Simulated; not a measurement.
# Random alloy of the monoclinic HfO2-TiO2 line, x = 0.0625 (96 atoms): from LDA to hybrid functionals, part 3 of 3

What does exact exchange change in random alloy of the monoclinic HfO2-TiO2 line, x = 0.0625 (96 atoms)?

Kohn-Sham DFT, PBE, PAW (set soft_2), plane waves.

The cell: 30 Hf, 64 O and 2 Ti. The host structure and its lattice constant were typed by rule, without a check against the phase diagram. Sampling is at Γ alone, for a cell whose shortest periodic width is 10 Å. The levels lack spin–orbit coupling.

So far. Step 5 (Functional LDA): Forces differ from the reference by 87 meV/Å r.m.s., 18 % of their size; the pressure by -14 GPa and the gap by -0.060 eV. Step 6 (Functional PBEsol): Forces differ from the reference by 46 meV/Å r.m.s., 9.3 % of their size; the pressure by -7.4 GPa and the gap by -0.013 eV.

## Step 9: The reference in detail

With the settings judged, the reference run is read for its physics.

Neighbours are counted within 2.82 Å (O-Hf), 2.68 Å (O-Ti).

Length of the force by element and coordination:

```csv
element,coordination,atoms,mean length of the force (eV/Å),spread,least,most
Hf,all,30,0.876,0.326,0.178,1.64
O,all,64,0.704,0.403,0.112,2.16
O,3,32,0.783,0.462,0.209,2.16
O,4,32,0.625,0.314,0.112,1.46
Ti,all,2,0.896,0.288,0.609,1.18
```

Löwdin charges by element and coordination (they lack the spilled electrons, 0.031 e an atom on average):

```csv
element,coordination,atoms,mean charge (e),spread,least,most
Hf,all,30,1.42,0.0072,1.41,1.44
O,all,64,-0.666,0.024,-0.702,-0.628
O,3,32,-0.643,0.0085,-0.658,-0.628
O,4,32,-0.689,0.0062,-0.702,-0.677
Ti,all,2,1.44,0,1.44,1.44
```

Density of states as counts of states in windows of 1 eV (from the Fermi level), total and the larger projections:

```csv
from (eV),to (eV),total,O p,Hf d,Hf f
-14,-11,0.0,0.0,0.0,0.0
-11,-10,364.7,1.3,0.2,362.7
-10,-9,55.4,0.2,0.0,55.0
-9,-6,0.0,0.0,0.0,0.0
-6,-5,8.8,5.9,1.9,0.0
-5,-4,71.0,50.0,16.2,0.2
-4,-3,66.8,49.1,12.8,0.3
-3,-2,76.7,63.0,9.1,0.4
-2,-1,89.0,77.2,7.8,0.4
-1,0,70.2,65.2,2.9,0.3
0,1,1.5,1.5,0.0,0.0
1,2,0.0,0.0,0.0,0.0
2,3,8.8,1.2,0.3,0.0
3,4,9.2,1.5,0.7,0.0
4,5,20.7,2.7,15.6,0.0
```

The curve was stored every 0.10 eV, coarse against its broadening of 0.08 eV, so these counts are rough.

With fixed occupations the program's Fermi level is the highest filled level; weight inside the gap is the broadening of levels at its edges.

Between -26 and -14 eV lie 128 more states.

The stored curve holds about 932 of the 1188 electrons; the rest, give or take the few that broadening carries across the Fermi level, lie in deeper levels below its range.

The levels nearest the highest filled one (over half full), pooled over k-points and spins:

```csv
level less the highest filled one (eV),occupation
-0.415,2
-0.408,2
-0.386,2
-0.159,2
-0.137,2
0,2
2.13,0
2.25,0
2.36,0
2.57,0
2.99,0
3.07,0
```

Valence density in the bc plane at fractional x = 0.135, with atoms of Hf and Ti within 0.2 Å of it. It is the smooth field of the valence electrons, not physical close to the nuclei.

Values in e/Å³, 13 rows by 16 columns, each cell a mean:
```
 0  0  0  1  1  0  0  0  0  0  0  1  1  0  0  0
 0  0  2 19 12  1  0  0  0  0  2 18 13  1  0  0
 0  0  1  7  5  0  0  0  0  0  1  8  6  0  0  0
 0  0  0  0  0  0  0  0  0  0  0  0  0  0  0  0
 6  2  0  0  0  0  0  4 14  3  0  0  0  0  0  2
 6  2  0  0  0  0  0  5 18  4  0  0  0  0  0  2
 0  0  0  0  0  0  0  0  1  0  0  0  0  0  0  0
 0  0  1  6  4  0  0  0  0  0  1  7  5  0  0  0
 0  0  2 19 14  1  0  0  0  0  2 19 12  1  0  0
 0  0  0  2  1  0  0  0  0  0  0  1  1  0  0  0
 3  1  0  0  0  0  0  1  4  1  0  0  0  0  0  1
24  6  0  0  0  0  0  6 24  6  0  0  0  0  0  7
 5  1  0  0  0  0  0  1  4  1  0  0  0  0  0  1
```
Columns run along b (10.3 Å), rows up along c (10.6 Å). Atoms in or near the plane, at fractional coordinates: Hf at (0.02, 0.10), Hf at (0.23, 0.35), Ti at (0.02, 0.61), Hf at (0.23, 0.86), Hf at (0.52, 0.10), Hf at (0.73, 0.35), Hf at (0.52, 0.60), Hf at (0.73, 0.85).

Electrostatic potential energy in the bc plane at fractional x = 0.135, with atoms of Hf and Ti within 0.2 Å of it. With pseudopotentials it is smooth inside the atoms' cores, unlike the true potential.

Values in eV, 13 rows by 16 columns, each cell a mean:
```
 16  15  11  -1   3  14  18  17  16  16  12   1   3  14  17  17
 19  15  -6 -23 -22   4  18  19  19  15  -5 -23 -22   3  17  19
 18  16   3 -16 -12  10  18  19  18  16   3 -17 -14   8  18  19
  9  14  16  14  15  17  17  13   9  13  15  13  14  17  17  14
-22  -8  14  19  19  19  13 -11 -21 -10  13  18  19  19  14  -9
-22  -7  14  19  19  19  12 -14 -22 -13  12  18  19  19  14  -9
 11  14  16  14  15  17  17  11   6  11  15  13  14  17  18  15
 19  17   5 -14 -11   9  18  19  19  16   3 -16 -12   9  18  19
 19  15  -5 -23 -23   2  17  19  19  15  -6 -23 -22   4  17  19
 16  16  11  -2   0  13  18  17  15  15  11   0   3  14  18  17
 -8   3  15  17  18  18  15   2 -10   2  14  17  18  18  15   2
-22 -16  12  18  19  18  11 -18 -22 -18  11  18  19  18  10 -19
-12   1  14  17  18  18  15   0 -11   0  14  17  18  18  14  -1
```
Columns run along b (10.3 Å; values clipped at the 3rd and 97th percentile), rows up along c (10.6 Å). Atoms in or near the plane, at fractional coordinates: Hf at (0.02, 0.10), Hf at (0.23, 0.35), Ti at (0.02, 0.61), Hf at (0.23, 0.86), Hf at (0.52, 0.10), Hf at (0.73, 0.35), Hf at (0.52, 0.60), Hf at (0.73, 0.85).

Mean Löwdin charges: Hf +1.42, O -0.67, Ti +1.44 e.

## Step 10: Distances and neighbours

Bonds and neighbours are counted at the geometry of the runs.

Density 9.70 g/cm³, 11.55 Å³ an atom.

g(r), total and by pair (bins of 0.2 Å):

```csv
r (Å),total,O-O,O-Hf,O-Ti,Hf-Hf,Hf-Ti,Ti-Ti
1.90,0.02,0.00,0.06,0.00,0.00,0.00,0.00
2.10,3.30,0.00,7.45,6.99,0.00,0.00,0.00
2.30,1.35,0.00,3.01,3.42,0.00,0.00,0.00
2.50,0.92,2.08,0.00,0.00,0.00,0.00,0.00
2.70,0.98,2.21,0.00,0.00,0.00,0.00,0.00
2.90,1.24,2.79,0.00,0.00,0.00,0.00,0.00
3.10,0.29,0.65,0.00,0.00,0.00,0.00,0.00
3.30,0.48,0.61,0.00,0.00,1.85,2.00,0.00
3.50,1.19,0.64,0.47,0.28,6.28,6.69,0.00
3.70,1.14,0.99,1.55,1.74,0.00,0.00,0.00
3.90,1.29,0.92,1.34,1.58,2.61,1.42,14.70
4.10,1.07,1.61,0.58,0.21,0.96,1.35,0.00
4.30,0.99,0.39,1.84,1.69,0.00,0.00,0.00
4.50,1.39,0.43,2.50,2.74,0.67,0.71,0.00
4.70,0.66,1.03,0.44,0.61,0.00,0.00,0.00
4.90,0.89,0.32,1.68,1.57,0.00,0.00,0.00
5.10,1.01,1.59,0.22,0.13,1.85,1.95,0.00
5.30,1.06,1.72,0.34,0.61,1.20,1.31,0.00
5.50,1.10,1.15,1.34,1.14,0.00,0.00,0.00
5.70,0.95,1.04,0.82,0.74,1.09,1.54,0.00
5.90,1.04,0.78,1.14,1.19,1.74,1.50,0.00
6.10,0.81,1.07,0.59,0.64,0.70,0.79,0.00
6.30,0.94,1.38,0.41,0.52,1.25,1.48,0.00
6.50,1.13,0.61,1.50,1.38,1.75,1.72,0.00
6.70,0.88,1.10,0.62,0.76,0.96,0.99,0.00
6.90,1.20,0.43,2.15,2.10,0.55,0.62,0.00
7.10,0.56,0.62,0.60,0.48,0.17,0.14,0.00
7.30,1.36,1.35,1.20,1.17,2.04,2.35,0.00
```

Bonds by pair of elements; cutoffs follow the first minimum of g(r), held within bounds set by covalent radii, and pairs that aren't listed don't count as bonded:

```csv
pair A-B,cutoff (Å),bonds,mean length (Å),spread (Å),shortest (Å),B about A,A about B
O-Hf,2.82,210,2.15,0.08,1.99,3.28,7
O-Ti,2.68,14,2.16,0.082,2.02,0.219,7
```

How many atoms have how many bonded neighbours:

```csv
element,mean,3,4,7
Hf,7,0,0,30
O,3.5,32,32,0
Ti,7,0,0,2
```

For some of the pairs, g(r) has its first main peak near 2.14 Å (O-Hf), 2.15 Å (O-Ti), 3.44 Å (Hf-Hf) and 3.46 Å (Hf-Ti). By these cutoffs all Hf atoms have 7, 50 % of O atoms have 3 and as many 4 and all Ti atoms have 7 bonded neighbours.

Local excerpt of 13 atoms (numbers count through the whole input) about O41, which bears the longest force; x, y, z are measured from there.

```csv
atom,x,y,z,distance (Å),bonds,Löwdin charge (e),Fx,Fy,Fz (eV/Å)
O41,0.00,0.00,0.00,0.00,3,-0.64,-1.74,1.22,-0.39
Hf37,1.15,-1.50,-0.78,2.04,7,1.43,0.33,0.01,0.61
Hf40,0.68,0.70,1.87,2.11,7,1.42,0.66,-0.58,-0.45
Ti86,-1.76,1.13,-0.30,2.12,7,1.44,0.59,-0.12,-0.11
O47,2.31,-0.45,0.88,2.51,4,-0.70,-0.01,0.55,0.00
O91,-1.01,1.78,1.59,2.60,3,-0.63,-0.23,-0.62,-1.06
O44,-0.42,-0.84,2.58,2.74,3,-0.64,-0.49,-0.16,0.15
O32,0.43,-0.82,-2.64,2.80,3,-0.65,-0.40,-0.26,-0.27
O66,-0.62,-2.56,-1.03,2.83,3,-0.63,0.88,0.14,0.13
O90,-0.58,2.61,-1.05,2.87,3,-0.63,0.52,-0.46,1.16
O45,1.78,2.23,0.69,2.93,4,-0.69,-0.19,0.71,-0.97
O94,-2.36,-0.38,-1.74,2.96,4,-0.69,0.00,1.01,1.06
O95,-2.83,-0.43,0.88,3.00,4,-0.70,0.43,0.48,-0.26
```

The column of bonds counts only the pairs O-Hf within 2.82 Å, O-Ti within 2.68 Å; other neighbours, such as metal atoms beside each other in a compound, aren't counted, and periodic images can show an atom twice.

## Step 11: Outcome

| Property | Result |
| --- | --- |
| free energy per atom | -5345.0482 eV/atom |
| density | 9.695 g/cm³ |
| pressure | 3.965 GPa |
| r.m.s. force component | 0.4932 eV/Å |
| gap (highest filled to lowest empty level) | 2.129 eV |
| wall time of the 5 DFT runs | 13 min |

What this shows: In order of size, the gap is 2.07 eV (LDA), 2.12 eV (PBEsol), 2.13 eV (PBE), 2.43 eV (r2SCAN) and 3.59 eV (HSE06). Among the changes of functional, dispersion, potentials or spin set against this reference, functional HSE06 moves the forces most, by 88 meV/Å r.m.s. (18 %). The gap changes by +1.46 eV with HSE06.

Between filled and empty levels lie 2.13 eV at Γ alone; the mesh holds the band edges only if they fold onto it, so the gap at this level can be narrower or closed. With the cutoffs above, all Hf atoms have 7, 50 % of O atoms have 3 and as many 4 and all Ti atoms have 7 bonded neighbours.

Caveats: The geometry was built by rule, was displaced at random and isn't relaxed at this level: its force components are 0.49 eV/Å r.m.s. The pressure of 4.0 GPa belongs to a cell and atoms that aren't relaxed at this level.

Wall times in the study that this comes from, which may hold more runs than are used here (SCF and DOS, Hf15TiO32, 96 atoms, k-mesh 1×1×1), all on 4 threads of AMD EPYC 9R14 (Zen 4), shared host:

| level | cutoff | wall time |
| --- | --- | --- |
| PBE | 420 eV | 34 s |
| HSE06 | 420 eV | 10 min |
| r2SCAN | 500 eV | 55 s |
| LDA | 420 eV | 30 s |
| PBEsol | 420 eV | 34 s |

[Logs are printed without paths, hosts, clocks, repeated set-up lines and the standing remarks that a program may print on its own settings, such as how far it seeks lower states.]

[Hosts, paths, dates, database ids (printed as entryN), source tags and the programs' standing remarks are cut or masked in the printed files.]
